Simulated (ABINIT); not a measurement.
**CsH (Pm-3m): a self-consistent loop beyond G0W0, cycle by cycle**

Aim: iterate the self-energy on CsH (Pm-3m) and follow the gap from cycle to cycle.

Calculated with ABINIT 10.8.3; LDA and many-body steps on it, plane waves.

## (1) Set-up

The structure is cubic, space group Pm-3m (No. 221). The conventional cell has a = 3.818 Å, b = 3.818 Å, c = 3.818 Å, α = 90.00°, β = 90.00°, γ = 90.00°. Nearest to Cs lie 8 H at 3.31 Å. H has 8 Cs at 3.31 Å nearest. Farther neighbours are not listed.

The cell and positions are those that the Materials Project relaxed with its own functionals (PBE, PBE+U or r2SCAN), kept fixed. Spin-orbit coupling is left out unless a step names it.

## (2) Empty states on the mesh, 4×4×4 mesh, 31 bands

This step: ABINIT 10.8.3; DFT, LDA, plane waves, norm-conserving pseudopotentials.

The sums over transitions need many empty states on a uniform mesh; this step solves for them.

Contents of run.abi:

```
acell 3*1.0 Angstrom
rprim 
  3.818408540000 0.000000000000 0.000000000000
  0.000000000000 3.818408540000 0.000000000000
  0.000000000000 0.000000000000 3.818408540000
ntypat 2
znucl 55 1
natom 2
typat 1 2
xred 
  0.000000000000 0.000000000000 0.000000000000
  0.500000000000 0.500000000000 0.500000000000
pp_dirpath "pseudos"
pseudos "Cs.upf, H.upf"
ecut 31
ngkpt 4 4 4
nshiftk 1
shiftk 0 0 0
kptopt 1
chksymbreak 0
iscf -2
irdden 1
istwfk *1
nband 31
nbdbuf 4
tolwfr 1e-09
nstep 60
prtvol 0
indata_prefix "in"
outdata_prefix "out"
tmpdata_prefix "tmp"
```

Launch:

```
$ OMP_NUM_THREADS=1 mpirun -n 4 abinit run.abi > log
```

Numbers of over 12 decimals in the logs are rounded to 6 here.

The log of the run:

```text
.Version 10.8.3 of ABINIT. v10.8.2 released Aug 2026.

 Symmetries : space group Pm -3 m (#221); Bravais cP (primitive cubic)
[... echo of the input left out ...]
== DATASET  1 ==================================================================
-   mpi_nproc: 4, omp_nthreads: 1 (-1 if OMP is not activated)

--- !DatasetInfo
iteration_state: {dtset: 1, }
dimensions: {natom: 2, nkpt: 10, mband: 31, nsppol: 1, nspinor: 1, nspden: 1, mpw: 3136, }
cutoff_energies: {ecut:  31.0, pawecutdg:  -1.0, }
[...]
0.44219    0.44219    0.44219    0.45080    0.45080    0.45080    0.53651    0.53651
   0.53651    0.62005    0.65096    0.65096    0.69280    0.69280    0.69280    0.87511
   0.87511    0.87511    0.92479    0.95747    0.95747    0.95747    0.97717
 prteigrs : prtvol=0 or 1, do not print more k-points.

== END DATASET(S) ==============================================================
================================================================================

 -outvars: echo values of variables after computation  --------
            nband          31
             nkpt          10
          spgroup         221
 [... the other variables as echoed above ...]

 Calculation completed.
```

Run time: 7 s. Hardware: 4 MPI ranks of Intel Xeon Platinum 8488C (Sapphire Rapids), shared host; peak memory 0.29 GiB.

Numbers from this step:

| Quantity | Value |
| --- | --- |
| gap | 2.297 eV |
| k of the valence top | 0.5, 0.5, 0.5 |
| k of the conduction bottom | 0.5, 0, 0 |
| least direct gap | 2.488 eV |
| k points computed | 10 |
| lowest point of the top converged band, above the valence top | 21.53 eV |

On this mesh the gap is 2.297 eV.

The density comes from a self-consistent run that is not shown.

## (3) Screening, 4×4×4 mesh, 27 bands, screening to 87.1 eV

The RPA dielectric matrix is built and inverted for each q.

This step: RPA screening on LDA, plane waves, norm-conserving pseudopotentials.

run.abi, as its differences from that of step 2:

```diff
@@ -20,10 +20,11 @@
 chksymbreak 0
-iscf -2
-irdden 1
 istwfk *1
-nband 31
-nbdbuf 4
-tolwfr 1e-09
-nstep 60
-prtvol 0
+occopt 1
+irdwfk 1
+optdriver 3
+nband 27
+ecuteps 3.2
+inclvkb 2
+awtr 1
+symchi 1
 indata_prefix "in"
```

The log of the run:

```text
.Version 10.8.3 of ABINIT. v10.8.2 released Aug 2026.

 Symmetries : space group Pm -3 m (#221); Bravais cP (primitive cubic)
[... echo of the input left out ...]
== DATASET  1 ==================================================================
-   mpi_nproc: 4, omp_nthreads: 1 (-1 if OMP is not activated)

--- !DatasetInfo
iteration_state: {dtset: 1, }
dimensions: {natom: 2, nkpt: 10, mband: 27, nsppol: 1, nspinor: 1, nspden: 1, mpw: 3136, }
cutoff_energies: {ecut:  31.0, pawecutdg:  -1.0, }
electrons: {nelect:   1.00000000E+01, charge:   0.00000000E+00, occopt:   1.00000000E+00, tsmear:   1.00000000E-02, }

 SCREENING: Calculation of the susceptibility and dielectric matrices

 Based on a program developped by R.W. Godby, V. Olevano, G. Onida, and L. Reining.
 Incorporated in ABINIT by V. Olevano, G.-M. Rignanese, and M. Torrent.
.Using double precision arithmetic ; gwpc =  8

[... cell and pseudopotentials left out ...]
--------------------------------------------------------------------------------

 ==== K-mesh for the wavefunctions ====
 Number of points in the irreducible wedge :    10
[... list of points left out ...]
 Together with 48 symmetry operations and time-reversal symmetry
 yields    64 points in the full Brillouin Zone.

 ==== Q-mesh for the screening function ====
 Number of points in the irreducible wedge :    10
[... list of points left out ...]
 Together with 48 symmetry operations and time-reversal symmetry
 yields    64 points in the full Brillouin Zone.

 setmesh: FFT mesh size selected  =    24x   24x   24
          total number of points  =        13824

 vcoul_init : cutoff-mode = AUXILIARY_FUNCTION
 q-points for optical limit:   1
     1)      0.000010    0.000020    0.000030

- screening: taking advantage of time-reversal symmetry
- Maximum band index for partially occupied states nbvw = 5
- Remaining bands to be divided among processors   nbcw = 22
- Number of bands treated by each node ~5

 Number of electrons calculated from density =   10.0000; Expected =   10.0000
 average of density, n =  0.026617
 r_s =    2.0777
 omega_plasma =   15.7374 [eV]

 calculating chi0 at frequencies [eV] :
  1    0.000000E+00    0.000000E+00
  2    0.000000E+00    1.573743E+01

--------------------------------------------------------------------------------
  q-point number  1        q = ( 0.000000, 0.000000, 0.000000) [r.l.u.]
--------------------------------------------------------------------------------
[... chi0 elements left out ...]
 For q-point:  0.000010 0.000020 0.000030
  dielectric constant =   3.8278
  dielectric constant without local fields =   4.3476

  Average fulfillment of the sum rule on Im[epsilon] for q-point    1 :     52.29  [%]
[... wings left out ...]
  q-point number  2        q = ( 0.250000, 0.000000, 0.000000) [r.l.u.]
--------------------------------------------------------------------------------
[... chi0 elements left out ...]
  Average fulfillment of the sum rule on Im[epsilon] for q-point    2 :     87.29  [%]

 [... 8 further q-points ...]
```

Elapsed: 4.2 s, on 4 MPI ranks; peak memory 0.48 GiB; 16 s of CPU time.

This step gave:

| Property | Result |
| --- | --- |
| ε∞ with local fields, on this mesh, along the program's q direction | 3.828 |
| the same without local fields | 4.348 |
| plasma frequency | 15.74 eV |
| plane waves in the screening matrix | 93 |

Local fields lower ε∞ by 12 %. On a Γ-centred mesh this coarse the value itself is usually too large, while a short band sum pulls it down.

## (4) G0W0

The self-energy is evaluated for the states that the input lists, and the levels follow from it, in one-shot runs by the linearised quasiparticle equation.

This step: G0W0 on LDA, plane waves, norm-conserving pseudopotentials.

run.abi, as its differences from that of step 3:

```diff
@@ -23,8 +23,19 @@
 irdwfk 1
-optdriver 3
+optdriver 4
 nband 27
+gwcalctyp 0
+ecutsigx 31
+symsigma 1
+nkptgw 3
+kptgw 
+  0.5000000000 0.5000000000 0.5000000000
+  0.5000000000 0.0000000000 0.0000000000
+  0.0000000000 0.0000000000 0.0000000000
+bdgw 
+  2 8
+  3 7
+  2 7
 ecuteps 3.2
-inclvkb 2
-awtr 1
-symchi 1
+irdscr 1
+ppmodel 1
 indata_prefix "in"
```

The log of the run:

```text
.Version 10.8.3 of ABINIT. v10.8.2 released Aug 2026.

 Symmetries : space group Pm -3 m (#221); Bravais cP (primitive cubic)
[... echo of the input left out ...]
== DATASET  1 ==================================================================
-   mpi_nproc: 4, omp_nthreads: 1 (-1 if OMP is not activated)

--- !DatasetInfo
iteration_state: {dtset: 1, }
dimensions: {natom: 2, nkpt: 10, mband: 27, nsppol: 1, nspinor: 1, nspden: 1, mpw: 3136, }
cutoff_energies: {ecut:  31.0, pawecutdg:  -1.0, }
electrons: {nelect:   1.00000000E+01, charge:   0.00000000E+00, occopt:   1.00000000E+00, tsmear:   1.00000000E-02, }

 SIGMA: Calculation of the GW corrections

 Based on a program developped by R.W. Godby, V. Olevano, G. Onida, and L. Reining.
 Incorporated in ABINIT by V. Olevano, G.-M. Rignanese, and M. Torrent.
.Using double precision arithmetic ; gwpc =  8

[... cell and pseudopotentials left out ...]
--------------------------------------------------------------------------------

 ==== K-mesh for the wavefunctions ====
 Number of points in the irreducible wedge :    10
[... list of points left out ...]
 Together with 48 symmetry operations and time-reversal symmetry
 yields    64 points in the full Brillouin Zone.

 ==== Q-mesh for screening function ====
 Number of points in the irreducible wedge :    10
[... list of points left out ...]
 Together with 48 symmetry operations and time-reversal symmetry
 yields    64 points in the full Brillouin Zone.

 vcoul_init : cutoff-mode = AUXILIARY_FUNCTION
 q-points for optical limit:   1
     1)      0.000010    0.000020    0.000030
 setmesh: FFT mesh size selected  =    40x   40x   40
          total number of points  =        64000

 Number of electrons calculated from density =   10.0000; Expected =   10.0000
 average of density, n =  0.026617
 r_s =    2.0777
 omega_plasma =   15.7374 [eV]

 === KS Band Gaps ===
  >>>> For spin  1
   Minimum direct gap =   2.4881 [eV], located at k-point      :   0.5000  0.5000  0.5000
   Fundamental gap    =   2.2974 [eV], Top of valence bands at :   0.5000  0.5000  0.5000
                                       Bottom of conduction at :   0.5000  0.0000  0.0000
 SIGMA fundamental parameters:
 PLASMON POLE MODEL  1
 number of plane-waves for SigmaX                 3071
 number of plane-waves for SigmaC and W             93
 number of plane-waves for wavefunctions          3071
 number of bands                                    27
 number of independent spin polarizations            1
 number of spinorial components                      1
 number of k-points in IBZ                          10
 number of q-points in IBZ                          10
 number of symmetry operations                      48
 number of k-points in BZ                           64
 number of q-points in BZ                           64
 number of frequencies for dSigma/dE                 9
 frequency step for dSigma/dE [eV]                0.25
 number of omega for Sigma on real axis              0
 max omega for Sigma on real axis  [eV]           0.00
 zcut for avoiding poles [eV]                     0.10

 EPSILON^-1 parameters (SCR file):
 dimension of the eps^-1 matrix on file             93
 dimension of the eps^-1 matrix used                93
 number of plane-waves for wavefunctions          3071
 number of bands                                    27
 number of q-points in IBZ                          10
 number of frequencies                               2
 number of real frequencies                          1
 number of imag frequencies                          1

 matrix elements of self-energy operator (all in [eV])

 Perturbative Calculation

--- !SelfEnergy_ee
iteration_state: {dtset: 1, }
kpoint     : [   0.500,    0.500,    0.500, ]
spin       : 1
KS_gap     :    2.488
QP_gap     :    4.365
Delta_QP_KS:    1.877
data: !SigmaeeData |
     Band     E0 <VxcDFT>   SigX SigC(E0)      Z dSigC/dE  Sig(E)    E-E0       E
        2  -6.265 -12.525 -17.202   3.103   0.777  -0.287 -13.747  -1.222  -7.487
        3  -6.265 -12.525 -17.202   3.103   0.777  -0.287 -13.747  -1.222  -7.487
        4  -6.265 -12.525 -17.202   3.103   0.777  -0.287 -13.747  -1.222  -7.487
        5   2.652  -9.762 -12.821   2.093   0.776  -0.289 -10.511  -0.749   1.904
        6   5.141  -7.818  -3.689  -2.767   0.828  -0.207  -6.690   1.128   6.269
        7   5.141  -7.818  -3.689  -2.767   0.828  -0.207  -6.690   1.128   6.269
[...]
--- !SelfEnergy_ee
iteration_state: {dtset: 1, }
kpoint     : [   0.500,    0.000,    0.000, ]
spin       : 1
KS_gap     :    2.559
QP_gap     :    4.531
Delta_QP_KS:    1.972
data: !SigmaeeData |
     Band     E0 <VxcDFT>   SigX SigC(E0)      Z dSigC/dE  Sig(E)    E-E0       E
[...]
--- !SelfEnergy_ee
iteration_state: {dtset: 1, }
kpoint     : [   0.000,    0.000,    0.000, ]
spin       : 1
KS_gap     :    5.220
QP_gap     :    7.482
Delta_QP_KS:    2.262
data: !SigmaeeData |
     Band     E0 <VxcDFT>   SigX SigC(E0)      Z dSigC/dE  Sig(E)    E-E0       E
[...]
5   0.539  -8.712 -12.293   2.417   0.768  -0.302  -9.606  -0.894  -0.355
        6   5.759  -8.498  -3.789  -3.049   0.824  -0.213  -7.130   1.368   7.126
        7   5.759  -8.498  -3.789  -3.049   0.824  -0.213  -7.130   1.368   7.126

== END DATASET(S) ==============================================================
================================================================================

 -outvars: echo values of variables after computation  --------
           etotal      0.0000000000E+00
            nband          27
             nkpt          10
          spgroup         221
 [... the other variables as echoed above ...]

 Calculation completed.
```

Elapsed: 3.6 s, on 4 MPI ranks; peak memory 0.58 GiB; 14 s of CPU time.

Numbers from this step:

| Item | Value |
| --- | --- |
| G0W0 gap on the points computed | 4.227 eV |
| starting gap on the mesh | 2.297 eV |
| k of the valence top | 0.5, 0.5, 0.5 |
| k of the conduction bottom | 0.5, 0, 0 |
| Z at the valence top | 0.776 |
| Z at the conduction bottom | 0.83 |
| least direct G0W0 gap on the computed points | 4.365 eV |

The gap on the mesh goes from 2.30 eV to 4.23 eV, a correction of +1.93 eV.

## (5) Self-consistent COHSEX, cycle 1

This step: self-consistent COHSEX on LDA, plane waves, norm-conserving pseudopotentials.

run.abi, as its differences from that of step 4:

```diff
@@ -25,17 +25,31 @@
 nband 27
-gwcalctyp 0
+gwcalctyp 27
 ecutsigx 31
-symsigma 1
-nkptgw 3
+symsigma 0
+nkptgw 10
 kptgw 
+  0.0000000000 0.0000000000 0.0000000000
+  0.2500000000 0.0000000000 0.0000000000
+  0.5000000000 0.0000000000 0.0000000000
+  0.2500000000 0.2500000000 0.0000000000
+  0.5000000000 0.2500000000 0.0000000000
+  0.5000000000 0.5000000000 0.0000000000
+  0.2500000000 0.2500000000 0.2500000000
+  0.5000000000 0.2500000000 0.2500000000
+  0.5000000000 0.5000000000 0.2500000000
   0.5000000000 0.5000000000 0.5000000000
-  0.5000000000 0.0000000000 0.0000000000
-  0.0000000000 0.0000000000 0.0000000000
 bdgw 
-  2 8
-  3 7
-  2 7
+  1 11
+  1 11
+  1 11
+  1 11
+  1 11
+  1 11
+  1 11
+  1 11
+  1 11
+  1 11
 ecuteps 3.2
 irdscr 1
-ppmodel 1
+rhoqpmix 0.3
 indata_prefix "in"
```

The log of the run:

```text
.Version 10.8.3 of ABINIT. v10.8.2 released Aug 2026.

 Symmetries : space group Pm -3 m (#221); Bravais cP (primitive cubic)
[... echo of the input left out ...]
== DATASET  1 ==================================================================
-   mpi_nproc: 4, omp_nthreads: 1 (-1 if OMP is not activated)

--- !DatasetInfo
iteration_state: {dtset: 1, }
dimensions: {natom: 2, nkpt: 10, mband: 27, nsppol: 1, nspinor: 1, nspden: 1, mpw: 3136, }
cutoff_energies: {ecut:  31.0, pawecutdg:  -1.0, }
electrons: {nelect:   1.00000000E+01, charge:   0.00000000E+00, occopt:   1.00000000E+00, tsmear:   1.00000000E-02, }

 SIGMA: Calculation of the GW corrections

 Based on a program developped by R.W. Godby, V. Olevano, G. Onida, and L. Reining.
 Incorporated in ABINIT by V. Olevano, G.-M. Rignanese, and M. Torrent.
.Using double precision arithmetic ; gwpc =  8

[... cell and pseudopotentials left out ...]
--------------------------------------------------------------------------------

 ==== K-mesh for the wavefunctions ====
 Number of points in the irreducible wedge :    10
[... list of points left out ...]
 Together with 48 symmetry operations and time-reversal symmetry
 yields    64 points in the full Brillouin Zone.

 ==== Q-mesh for screening function ====
 Number of points in the irreducible wedge :    10
[... list of points left out ...]
 Together with 48 symmetry operations and time-reversal symmetry
 yields    64 points in the full Brillouin Zone.

 vcoul_init : cutoff-mode = AUXILIARY_FUNCTION
 q-points for optical limit:   1
     1)      0.000010    0.000020    0.000030
 setmesh: FFT mesh size selected  =    40x   40x   40
          total number of points  =        64000

 Number of electrons calculated from density =   10.0000; Expected =   10.0000
[...]
QP_gap     :    7.174
Delta_QP_KS:    2.713
data: !SigmaeeData |
     Band     E_DFT   <VxcDFT>   E(N-1)  <Hhartree>   SigX  SigC[E(N-1)]    Z     dSigC/dE  Sig[E(N)]  DeltaE  E(N)_pert E(N)_diago
[...]
--- !SelfEnergy_ee
iteration_state: {dtset: 1, }
kpoint     : [   0.500,    0.500,    0.500, ]
spin       : 1
KS_gap     :    2.488
QP_gap     :    5.184
Delta_QP_KS:    2.695
data: !SigmaeeData |
     Band     E_DFT   <VxcDFT>   E(N-1)  <Hhartree>   SigX  SigC[E(N-1)]    Z     dSigC/dE  Sig[E(N)]  DeltaE  E(N)_pert E(N)_diago
[...]
10    13.407    -9.475    13.407    22.882    -2.989    -5.461     1.000     0.000    -8.450     1.025    14.432    14.434
       11    13.407    -9.475    13.407    22.882    -2.989    -5.461     1.000     0.000    -8.450     1.025    14.433    14.434

 New Fermi energy :        9.392135E-02 Ha ,    2.555730E+00 eV
 New Exchange energy :    -3.211034E+00 Ha ,   -8.737668E+01 eV

 === QP Band Gaps ===
  >>>> For spin  1
   Minimum direct gap =   5.1806 [eV], located at k-point      :   0.5000  0.5000  0.5000
   Fundamental gap    =   4.9673 [eV], Top of valence bands at :   0.5000  0.5000  0.5000
                                       Bottom of conduction at :   0.5000  0.0000  0.0000

 writing QP data on file : out_QPS

 Convergence of QP corrections
 >>>>> For spin  1 <<<<<
.  kptgw no:  1; Maximum DeltaE = (  -4.649   0.000) for band index:  1
.  kptgw no:  2; Maximum DeltaE = (  -4.636   0.000) for band index:  1
.  kptgw no:  3; Maximum DeltaE = (  -4.622   0.000) for band index:  1
[...]
.  kptgw no:  9; Maximum DeltaE = (  -4.598   0.000) for band index:  1
.  kptgw no: 10; Maximum DeltaE = (  -4.590   0.000) for band index:  1

== END DATASET(S) ==============================================================
================================================================================

 -outvars: echo values of variables after computation  --------
           etotal      0.0000000000E+00
            nband          27
             nkpt          10
          spgroup         221
 [... the other variables as echoed above ...]

 Calculation completed.
```

Run time: 19 s. Hardware: 4 MPI ranks; peak memory 0.95 GiB; 77 s of CPU time.

Numbers from this step:

```yaml
quasiparticle_gap_on_the_mesh: 4.967 eV
gap_of_the_density_functional_on_the_mesh: 2.297 eV
k_of_the_valence_top: 0.5, 0.5, 0.5
k_of_the_conduction_bottom: 0.5, 0, 0
z_at_the_valence_top: 1
z_at_the_conduction_bottom: 1
least_direct_quasiparticle_gap_on_the_computed_points: 5.181 eV
```

Against G0W0 in ABINIT (4×4×4 mesh, 27 bands, screening to 87.1 eV, Godby-Needs plasmon pole), the gap moves by +0.740 eV.

[end of part 1 of 5]

[Paths, hosts, dates, memory and timing lines, banners, echoed tables and standing remarks are left out of the program output.]

[Logs are printed without paths, hosts, clocks, repeated set-up lines and the standing remarks that a program may print on its own settings, such as how far it seeks lower states.]

[Runs of the session that timed out or met a known fault of the program may be left out.]

[Hosts, paths, dates, database ids (printed as entryN), source tags and the programs' standing remarks are cut or masked in the printed files.]

[G0W0 gaps are taken among the corrected bands and points alone; a level outside them can change the order at an edge.]

[Where the unnamed code stands beside ABINIT at settings called matched, ABINIT's density can come from a denser mesh and the files from another edition; pairs whose starting gaps differed by over 0.03 eV were left out, so agreement reads better than it is.]
